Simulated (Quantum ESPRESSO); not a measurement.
# FePt (c/a = 1.530) with spin–orbit coupling along several axes

Which axis do the moments of FePt (c/a = 1.530) prefer, and by how much?

Calculated with Quantum ESPRESSO 7.5; PBE; plane waves with PseudoDojo 0.4.1 SR PBE standard potentials, then spin–orbit coupling on the fully relativistic files of the same set.

## Step 1: The structure

It takes space group P4/mmm (No. 123, tetragonal). Conventional cell: a = 2.621 Å, b = 2.621 Å, c = 4.010 Å, α = 90.00°, β = 90.00°, γ = 90.00°. Nearest to Fe lie 4 Fe at 2.62 Å and 8 Pt at 2.73 Å. Nearest to Pt lie 4 Pt at 2.62 Å and 8 Fe at 2.73 Å. Farther neighbours are not listed.

The lattice constants were typed from memory of published values and not checked against a source; the cell is strained from them at fixed volume.

## Step 2: Collinear run on scalar-relativistic files

pw.in

```
&CONTROL
  calculation = 'scf'
  prefix = 'pwscf'
  outdir = './tmp'
  pseudo_dir = './pseudo'
  disk_io = 'low'
/
&SYSTEM
  ibrav = 0
  celldm(1) = 8
  nat = 2
  ntyp = 2
  ecutwfc = 76
  nbnd = 26
  occupations = 'smearing'
  smearing = 'fd'
  degauss = 0.00367493
  nspin = 2
  starting_magnetization(1) = 0.175
  starting_magnetization(2) = 0
/
&ELECTRONS
  conv_thr = 4d-11
  electron_maxstep = 150
  mixing_beta = 0.3
/
ATOMIC_SPECIES
Fe     55.8450 Fe.upf
Pt    195.0840 Pt.upf
CELL_PARAMETERS alat
   0.6191106556553    0.0000000000000    0.0000000000000
   0.0000000000000    0.6191106556553    0.0000000000000
   0.0000000000000    0.0000000000000    0.9472346685993
ATOMIC_POSITIONS crystal
Fe      0.0000000000    0.0000000000    0.0000000000
Pt      0.5000000000    0.5000000000    0.5000000000
K_POINTS automatic
10 10 10 0 0 0
```

Run with:

```
> OMP_NUM_THREADS=1 mpirun -n 4 pw.x -nk 4 -in pw.in > pw.out
```

Output:

```text
Program PWSCF v.7.5 starts

     Message from routine setup:
     using ibrav=0 with symmetry is DISCOURAGED, use correct ibrav instead

     K-points division:     npool     =       4
     Subspace diagonalization in iterative solution of the eigenvalue problem:

     G-vector sticks info
     --------------------
     sticks:   dense  smooth     PW     G-vecs:    dense   smooth      PW
     Sum         593     593    185                16715    16715    2855

     Using Slab Decomposition

     bravais-lattice index     =            0
     lattice parameter (alat)  =       8.0000  a.u.
     unit-cell volume          =     185.8935 (a.u.)^3
     number of atoms/cell      =            2
     number of atomic types    =            2
     number of electrons       =        34.00
     number of Kohn-Sham states=           26
     kinetic-energy cutoff     =      76.0000  Ry
     charge density cutoff     =     304.0000  Ry
     scf convergence threshold =      4.0E-11
     mixing beta               =       0.3000
     number of iterations used =            8  plain     mixing
     Exchange-correlation= PBE
                           (   1   4   3   4   0   0   0)

     celldm(1)=   8.000000  celldm(2)=   0.000000  celldm(3)=   0.000000
     celldm(4)=   0.000000  celldm(5)=   0.000000  celldm(6)=   0.000000

     crystal axes: (cart. coord. in units of alat)
               a(1) = (   0.619111   0.000000   0.000000 )
               a(2) = (   0.000000   0.619111   0.000000 )
               a(3) = (   0.000000   0.000000   0.947235 )

     reciprocal axes: (cart. coord. in units 2 pi/alat)
               b(1) = (  1.615220  0.000000  0.000000 )
               b(2) = (  0.000000  1.615220  0.000000 )
               b(3) = (  0.000000  0.000000  1.055705 )

     PseudoPot. # 1 for Fe read from file:
     Fe.upf
     Pseudo is Norm-conserving + core correction, Zval = 16.0
     Generated using ONCVPSP code by D. R. Hamann
     Using radial grid of 1426 points,  6 beta functions with:
                l(1) =   0
                l(2) =   0
                l(3) =   1
                l(4) =   1
                l(5) =   2
                l(6) =   2

     PseudoPot. # 2 for Pt read from file:
     Pt.upf
     Pseudo is Norm-conserving + core correction, Zval = 18.0
     Generated using ONCVPSP code by D. R. Hamann
     Using radial grid of 1374 points,  8 beta functions with:
                l(1) =   0
                l(2) =   0
                l(3) =   1
                l(4) =   1
                l(5) =   2
                l(6) =   2
                l(7) =   3
                l(8) =   3

     atomic species   valence    mass     pseudopotential
     Fe               16.00    55.84500     Fe( 1.00)
     Pt               18.00   195.08400     Pt( 1.00)

     Starting magnetic structure
     atomic species   magnetization
     Fe              0.175
     Pt              0.000

     16 Sym. Ops., with inversion, found

   Cartesian axes

     site n.     atom                  positions (alat units)
         1        Fe     tau(   1) = (   0.0000000   0.0000000   0.0000000  )
         2        Pt     tau(   2) = (   0.3095553   0.3095553   0.4736173  )

     number of k points=   126  Fermi-Dirac smearing, width (Ry)=  0.0037

     Number of k-points >= 100: set verbosity='high' to print them.

     Dense  grid:    16715 G-vectors     FFT dimensions: (  27,  27,  45)

     Generating pointlists ...
     new r_m :   0.2554 (alat units)  2.0431 (a.u.) for type    1
     new r_m :   0.2554 (alat units)  2.0431 (a.u.) for type    2

     Initial potential from superposition of free atoms

     starting charge      33.9995, renormalised to      34.0000
     Starting wfcs are   20 randomized atomic wfcs +    6 random wfcs

     Self-consistent Calculation

     iteration #  1     ecut=    76.00 Ry     beta= 0.30
     Davidson diagonalization with overlap
     ethr =  1.00E-02,  avg # of iterations =  4.2

     total energy              =    -510.51800671 Ry
     estimated scf accuracy    <       3.29422196 Ry

     total magnetization       =     1.34 Bohr mag/cell
     absolute magnetization    =     1.46 Bohr mag/cell

     iteration #  2     ecut=    76.00 Ry     beta= 0.30
     Davidson diagonalization with overlap
     ethr =  9.69E-03,  avg # of iterations =  1.9

     total energy              =    -511.32236829 Ry
     estimated scf accuracy    <       9.30238210 Ry

     total magnetization       =     1.21 Bohr mag/cell
     absolute magnetization    =     1.34 Bohr mag/cell

     iteration #  3     ecut=    76.00 Ry     beta= 0.30
     Davidson diagonalization with overlap
     ethr =  9.69E-03,  avg # of iterations =  1.2

     total energy              =    -511.83943393 Ry
     estimated scf accuracy    <       0.55492544 Ry

     total magnetization       =     3.12 Bohr mag/cell
     absolute magnetization    =     3.16 Bohr mag/cell

     [... further iterations left out ...]

     iteration # 13     ecut=    76.00 Ry     beta= 0.30
     Davidson diagonalization with overlap
     ethr =  5.19E-10,  avg # of iterations =  1.1

     total energy              =    -511.88761441 Ry
     estimated scf accuracy    <          3.8E-09 Ry

     total magnetization       =     3.23 Bohr mag/cell
     absolute magnetization    =     3.44 Bohr mag/cell

     iteration # 14     ecut=    76.00 Ry     beta= 0.30
     Davidson diagonalization with overlap
     ethr =  1.11E-11,  avg # of iterations =  2.1

     total energy              =    -511.88761441 Ry
     estimated scf accuracy    <          7.3E-10 Ry

     total magnetization       =     3.23 Bohr mag/cell
     absolute magnetization    =     3.44 Bohr mag/cell

     iteration # 15     ecut=    76.00 Ry     beta= 0.30
     Davidson diagonalization with overlap
     ethr =  2.14E-12,  avg # of iterations =  1.9

     total energy              =    -511.88761441 Ry
     estimated scf accuracy    <          1.2E-10 Ry

     total magnetization       =     3.23 Bohr mag/cell
     absolute magnetization    =     3.44 Bohr mag/cell

     iteration # 16     ecut=    76.00 Ry     beta= 0.30
     Davidson diagonalization with overlap
     ethr =  3.53E-13,  avg # of iterations =  2.0

     Magnetic moment per site  (integrated on atomic sphere of radius R)
     atom   1 (R=0.255)  charge= 14.5794  magn=  2.9980
     atom   2 (R=0.255)  charge= 15.6234  magn=  0.3111

     End of self-consistent calculation

     Number of k-points >= 100: set verbosity='high' to print the bands.

     the Fermi energy is    20.6973 ev

!    total energy              =    -511.88761441 Ry
     estimated scf accuracy    <          2.0E-11 Ry
     smearing contrib. (-TS)   =      -0.00080727 Ry
     internal energy E=F+TS    =    -511.88680714 Ry

     The total energy is F=E-TS. E is the sum of the following terms:
     one-electron contribution =    -162.42615754 Ry
     hartree contribution      =     102.80786023 Ry
     xc contribution           =     -83.19761431 Ry
     ewald contribution        =    -369.07089552 Ry

     total magnetization       =     3.23 Bohr mag/cell
     absolute magnetization    =     3.44 Bohr mag/cell

     convergence has been achieved in  16 iterations

=------------------------------------------------------------------------------=
   JOB DONE.
=------------------------------------------------------------------------------=
```

Elapsed: 72 s, on 4 MPI ranks of Arm Neoverse V1, shared host; peak memory 0.43 GiB; 4.8 min of CPU time.

Spin moment in the atom's sphere by atom:

```
atom  spin moment in the atom's sphere (μB)
 Fe1                                   3.00
 Pt2                                   0.31
```

This step gave:

```yaml
smearing_term_ts: 0.01098 eV
magnetization: 3.227 μB
absolute_magnetization: 3.441 μB
final_state: ferromagnetic
```

## Step 3: One pass along [001] on 10×10×10

Each pass runs in a folder of its own that holds a copy of a collinear save from that input. The collinear spin density is turned to the axis, and its potential is diagonalised once with spin–orbit coupling on fully relativistic PseudoDojo files; the sums over occupied states, with the smearing term, are then compared.

pass.in

```
&CONTROL
  calculation = 'nscf'
  prefix = 'pwscf'
  outdir = './tmp'
  pseudo_dir = './pseudo_fr'
  disk_io = 'nowf'
/
&SYSTEM
  ibrav = 0
  celldm(1) = 8
  nat = 2
  ntyp = 2
  ecutwfc = 76
  nbnd = 48
  occupations = 'smearing'
  smearing = 'fd'
  degauss = 0.00367493
  noncolin = .true.
  lspinorb = .true.
  lforcet = .true.
  starting_magnetization(1) = 0.175
  angle1(1) = 0
  angle2(1) = 0
  starting_magnetization(2) = 0
  angle1(2) = 0
  angle2(2) = 0
/
&ELECTRONS
  conv_thr = 4d-11
  electron_maxstep = 150
  mixing_beta = 0.3
  startingpot = 'file'
  startingwfc = 'random'
  diago_thr_init = 1d-09
  diago_full_acc = .true.
/
ATOMIC_SPECIES
Fe     55.8450 Fe.upf
Pt    195.0840 Pt.upf
CELL_PARAMETERS alat
   0.6191106556553    0.0000000000000    0.0000000000000
   0.0000000000000    0.6191106556553    0.0000000000000
   0.0000000000000    0.0000000000000    0.9472346685993
ATOMIC_POSITIONS crystal
Fe      0.0000000000    0.0000000000    0.0000000000
Pt      0.5000000000    0.5000000000    0.5000000000
K_POINTS automatic
10 10 10 0 0 0
```

Run with:

```
> OMP_NUM_THREADS=1 mpirun -n 4 pw.x -nk 4 -in pass.in > pass.out
```

Output:

```text
[banner, memory and clock lines left out]
Program PWSCF v.7.5 starts

     Fixed quantization axis for GGA:     0.000000    0.000000    1.000000
     Message from routine setup:
     using ibrav=0 with symmetry is DISCOURAGED, use correct ibrav instead

     bravais-lattice index     =            0
     lattice parameter (alat)  =       8.0000  a.u.
     unit-cell volume          =     185.8935 (a.u.)^3
     number of atoms/cell      =            2
     number of atomic types    =            2
     number of electrons       =        34.00
     number of Kohn-Sham states=           48
     kinetic-energy cutoff     =      76.0000  Ry
     charge density cutoff     =     304.0000  Ry
     Exchange-correlation= PBE
                           (   1   4   3   4   0   0   0)
     Noncollinear calculation with spin-orbit

     [... lines left out ...]
     PseudoPot. # 1 for Fe read from file:
     Fe.upf
     Pseudo is Norm-conserving + core correction, Zval = 16.0

     PseudoPot. # 2 for Pt read from file:
     Pt.upf
     Pseudo is Norm-conserving + core correction, Zval = 18.0

     atomic species   valence    mass     pseudopotential
     Fe               16.00    55.84500     Fe( 1.00)
     Pt               18.00   195.08400     Pt( 1.00)

     16 Sym. Ops., with inversion, found

   Cartesian axes

     site n.     atom                  positions (alat units)
         1        Fe     tau(   1) = (   0.0000000   0.0000000   0.0000000  )
         2        Pt     tau(   2) = (   0.3095553   0.3095553   0.4736173  )

     number of k points=   126  Fermi-Dirac smearing, width (Ry)=  0.0037

     Number of k-points >= 100: set verbosity='high' to print them.

     Dense  grid:    16715 G-vectors     FFT dimensions: (  27,  27,  45)

     Generating pointlists ...
     new r_m :   0.2554 (alat units)  2.0431 (a.u.) for type    1
     new r_m :   0.2554 (alat units)  2.0431 (a.u.) for type    2
     Message from routine read_rhog:
     some spin components not found

 -----------
Spin angles Theta, Phi (degree) =   0.0000  0.0000
 -----------

     The potential is recalculated from file :
     [... lines left out ...]
     Starting wfcs are random

     Band Structure Calculation
     Davidson diagonalization with overlap

     ethr =  1.00E-09,  avg # of iterations = 32.6

     End of band structure calculation

     Number of k-points >= 100: set verbosity='high' to print the bands.

     the Fermi energy is    20.7609 ev
     (compare with:    20.6973 eV, computed in scf)
```

Wall time 1.7 min (4 MPI ranks); peak memory 0.28 GiB; 6.7 min of CPU time.

## Step 4: One pass along [100] on 10×10×10

Edit pass.in of step 3 so:

```diff
@@ -21,6 +21,6 @@
   starting_magnetization(1) = 0.175
-  angle1(1) = 0
+  angle1(1) = 90
   angle2(1) = 0
   starting_magnetization(2) = 0
-  angle1(2) = 0
+  angle1(2) = 90
   angle2(2) = 0
```

Output:

```text
     [... lines left out ...]
Program PWSCF v.7.5 starts
     [... lines left out ...]
     number of atoms/cell      =            2
     [... lines left out ...]
     number of electrons       =        34.00
     number of Kohn-Sham states=           48
     kinetic-energy cutoff     =      76.0000  Ry
     charge density cutoff     =     304.0000  Ry
     [... lines left out ...]
     Noncollinear calculation with spin-orbit
     [... lines left out ...]
      8 Sym. Ops., with inversion, found
     [... lines left out ...]
     number of k points=   216  Fermi-Dirac smearing, width (Ry)=  0.0037
     [... lines left out ...]
Spin angles Theta, Phi (degree) =  90.0000  0.0000
     [... lines left out ...]
     the Fermi energy is    20.7588 ev
     (compare with:    20.6973 eV, computed in scf)
```

Run time: 2.7 min. Hardware: 4 MPI ranks; peak memory 0.28 GiB; 11 min of CPU time.

## Step 5: One pass along [001] on 14×14×14

Edit pass.in of step 4 so:

```diff
@@ -21,6 +21,6 @@
   starting_magnetization(1) = 0.175
-  angle1(1) = 90
+  angle1(1) = 0
   angle2(1) = 0
   starting_magnetization(2) = 0
-  angle1(2) = 90
+  angle1(2) = 0
   angle2(2) = 0
@@ -47,2 +47,2 @@
 K_POINTS automatic
-10 10 10 0 0 0
+14 14 14 0 0 0
```

Output:

```text
     [... lines left out ...]
Program PWSCF v.7.5 starts
     [... lines left out ...]
     number of atoms/cell      =            2
     [... lines left out ...]
     number of electrons       =        34.00
     number of Kohn-Sham states=           48
     kinetic-energy cutoff     =      76.0000  Ry
     charge density cutoff     =     304.0000  Ry
     [... lines left out ...]
     Noncollinear calculation with spin-orbit
     [... lines left out ...]
     16 Sym. Ops., with inversion, found
     [... lines left out ...]
     number of k points=   288  Fermi-Dirac smearing, width (Ry)=  0.0037
     [... lines left out ...]
Spin angles Theta, Phi (degree) =   0.0000  0.0000
     [... lines left out ...]
     the Fermi energy is    20.7690 ev
     (compare with:    20.6973 eV, computed in scf)
```

Wall time 3.7 min (4 MPI ranks); peak memory 0.28 GiB.

## Step 6: One pass along [100] on 14×14×14

Edit pass.in of step 5 so:

```diff
@@ -21,6 +21,6 @@
   starting_magnetization(1) = 0.175
-  angle1(1) = 0
+  angle1(1) = 90
   angle2(1) = 0
   starting_magnetization(2) = 0
-  angle1(2) = 0
+  angle1(2) = 90
   angle2(2) = 0
```

Output:

```text
     [... lines left out ...]
Program PWSCF v.7.5 starts
     [... lines left out ...]
     number of atoms/cell      =            2
     [... lines left out ...]
     number of electrons       =        34.00
     number of Kohn-Sham states=           48
     kinetic-energy cutoff     =      76.0000  Ry
     charge density cutoff     =     304.0000  Ry
     [... lines left out ...]
     Noncollinear calculation with spin-orbit
     [... lines left out ...]
      8 Sym. Ops., with inversion, found
     [... lines left out ...]
     number of k points=   512  Fermi-Dirac smearing, width (Ry)=  0.0037
     [... lines left out ...]
Spin angles Theta, Phi (degree) =  90.0000  0.0000
     [... lines left out ...]
     the Fermi energy is    20.7677 ev
     (compare with:    20.6973 eV, computed in scf)
```

Run time: 6.5 min. Hardware: 4 MPI ranks; peak memory 0.28 GiB; 26 min of CPU time.

## Step 7: The smearing term

The sum of energies times occupations is what pw.x prints as eband (for fewer than 100 k points). With Fermi–Dirac smearing the quantity to compare holds −TS as well, computed here from the energies and weights in the run's XML file (meV a cell, from the first axis, mesh 14×14×14):

```
 axis  plain sum      −TS  free energy
[001]     0.0000   0.0000       0.0000
[100]     4.2246  -0.2424       3.9822
```

## Step 8: The axes together

A pass yields neither state nor moment: for the force theorem these columns are the collinear run's. Anisotropy, by row:

```
          way      mesh   axis          state  energy less the first axis' (meV a primitive cell)  largest spin moment (μB)  CPU time (s)
force theorem  10x10x10  [001]  ferromagnetic                                                   0                     2.998         401.7
force theorem  10x10x10  [100]  ferromagnetic                                               3.649                     2.998         656.6
force theorem  14x14x14  [001]  ferromagnetic                                                   0                     2.998         889.3
force theorem  14x14x14  [100]  ferromagnetic                                               3.982                     2.998          1559
```

## Step 9: What came out

| Quantity | Value |
| --- | --- |
| state | ferromagnetic |
| largest spin moment | 3.00 μB |
| easy axis of those tried, on this mesh | [001] |
| energy along [100] less [001] (force theorem) | 3.98 meV a primitive cell, 23 MJ/m³ |

**Reading.** On 14×14×14, leaving out the smearing term would shift a difference by 0.24 meV, against 4.0 meV for the largest. On this mesh the moments prefer [001] among the axes tried. By the force theorem the difference for the second axis goes 3.6 meV on 10×10×10 and 4.0 meV on 14×14×14, settled within a tenth between the last two meshes. Shape anisotropy is not included. The moments were started parallel in the primitive cell; if the crystal orders otherwise, its anisotropy is another. The cutoff lies under the 90 Ry that these files are usually run at.

[Logs and program files are shortened in this print: banners, set-up blocks, solver, clock and traceback lines can be left out without a mark of their own.]

[Logs are printed without paths, hosts, clocks, repeated set-up lines and the standing remarks that a program may print on its own settings, such as how far it seeks lower states.]

[Hosts, paths, dates, database ids (printed as entryN), source tags and the programs' standing remarks are cut or masked in the printed files.]

[Where a cell is said to come from a database of computed structures, the database is the Materials Project.]
